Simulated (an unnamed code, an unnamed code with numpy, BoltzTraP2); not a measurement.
## LuAlN2 (invented, alpha-NaFeO2 type): |S| of holes against n = N_ionised, fitted and tested on a withheld row

System: LuAlN2 (invented, alpha-NaFeO2 type), 1 Al, 1 Lu and 2 N in the cell, space group R-3m. Cell as run: a = 5.405, b = 5.405, c = 5.405 Å, angles 34.0, 34.0, 34.0°, 4 atoms. From the study “LuAlN2 (invented, alpha-NaFeO2 type): polar coupling, polarons and model mobilities”.

Method: DFT PBE, scalar-relativistic, plane waves, PAW (unnamed code). Settings shared by all rows: cutoff 420 eV. The relaxation-time mobilities include in-scattering, computed again from the inputs after a first pass without it. The continuum model cannot tell whether a carrier traps itself on a few atoms, as holes do in many halides and oxides. Two models stand side by side: the polaron model dresses the carrier and counts polar modes alone, while the relaxation-time model keeps the bare mass and adds acoustic and impurity scattering, so their mobilities need not agree. Hellwarth's formula also reads low where kT is well under the phonon energy, by about 3kT/2ħω. These are closed-form models on parabolic, isotropic bands, good for trends.

Parabolic valleys; elastic rates added, polar scattering with in-scattering (Rode's ladder).

The table, with one value held back:

```
n = N_ionised (cm⁻³)  |S| of holes (μV/K)
            1.000e15                  960
            1.000e16                  762
            1.000e17                    ?
            1.000e18                  371
            1.000e19                  180
            1.000e20                   56
```

**Question.** What |S| of holes should the row at n = N_ionised = 1.000e17 cm⁻³ hold? Fit a suitable law to the other rows.

**Law.** For a non-degenerate semiconductor the Seebeck coefficient moves by (k/e) ln 10 = 198 μV/K for each decade of carriers, a straight line in log10 n. Only rows with |S| over 200 μV/K (a picked bound, near the onset of degeneracy) and past any maximum of |S| are used. In symbols, S = c0 + c1 log10 n, with |S| of holes in μV/K.

**Fit.** Least squares on 3 rows: the means are 16.3333 for log10 n and 697.667 for the value; the sums about the means are Sxx = 4.66667 and Sxy = -915.667. So c1 = Sxy/Sxx = -196.21 and c0 = 697.667 − c1 × 16.3333 = 3902.5.

```
n = N_ionised (cm⁻³)  log10 n  computed    fit  computed − fit
            1.000e15       15       960  959.3             0.7
            1.000e16       16       762  763.1            -1.1
            1.000e18       18       371  370.7             0.3
```

The slope is -196 μV/K a decade, 99 % of the non-degenerate 198.

**Prediction.** At n = N_ionised = 1.000e17 cm⁻³, log10 n = 17, so the law predicts 566.9 μV/K. The computed value is 565 μV/K, 1.9 below the prediction (0.3 % of it). The row lies between fitted rows, so this is an interpolation.

Measured cost of this study's runs, whether or not they are used above (LuAlN2, 4 atoms), all on 2 threads of AMD EPYC 9R45 (Zen 5), shared host:

| program | run | level | k-mesh | cutoff | dense mesh | runs | wall time |
| --- | --- | --- | --- | --- | --- | --- | --- |
| unnamed code | SCF | PBE | 9×9×9 | 420 eV | – | 2 | 1.2 to 4.8 s each |
| unnamed code | cell relaxation | PBE | 9×9×9 | 420 eV | – | 1 | 8.4 s |
| unnamed code | cell relaxation | PBE | 12×12×12 | 420 eV | – | 2 | 8.3 to 13 s each |
| unnamed code | SCF | PBE | 12×12×12 | 420 eV | – | 1 | 2.5 s |
| unnamed code | SCF, dense-mesh levels and bands, from a saved state | PBE | 12×12×12 | 420 eV | 18×18×18 | 1 | 7.5 s |
| unnamed code | SCF and states at listed k-points, from a saved state | PBE | 12×12×12 | 420 eV | – | 1 | 3.4 s |
| BoltzTraP2 | BoltzTraP2 interpolation and integration | PBE | – | – | 18×18×18 | 1 | 7.9 s |
| unnamed code | relaxation of atoms and states at listed k-points | PBE | 9×9×9 | 420 eV | – | 6 | 3.2 to 9.9 s each |
| unnamed code | DFPT phonons | PBE | 12×12×12 | 420 eV | – | 1 | 3.6 min |
| unnamed code | SCF | PBE, spin-orbit | 12×12×12 | 420 eV | – | 1 | 23 s |
| unnamed code | SCF, dense-mesh levels and bands, from a saved state | PBE, spin-orbit | 12×12×12 | 420 eV | 18×18×18 | 1 | 74 s |
| unnamed code | SCF and states at listed k-points, from a saved state | PBE, spin-orbit | 12×12×12 | 420 eV | – | 1 | 25 s |
| BoltzTraP2 | BoltzTraP2 interpolation and integration | PBE, spin-orbit | – | – | 18×18×18 | 1 | 6.1 s |

[Launcher and loader lines and one remark on files are left out of these logs.]

[Logs are printed without paths, hosts, clocks, repeated set-up lines and the standing remarks that a program may print on its own settings, such as how far it seeks lower states.]

[Hosts, paths, dates, database ids (printed as entryN), source tags and the programs' standing remarks are cut or masked in the printed files.]
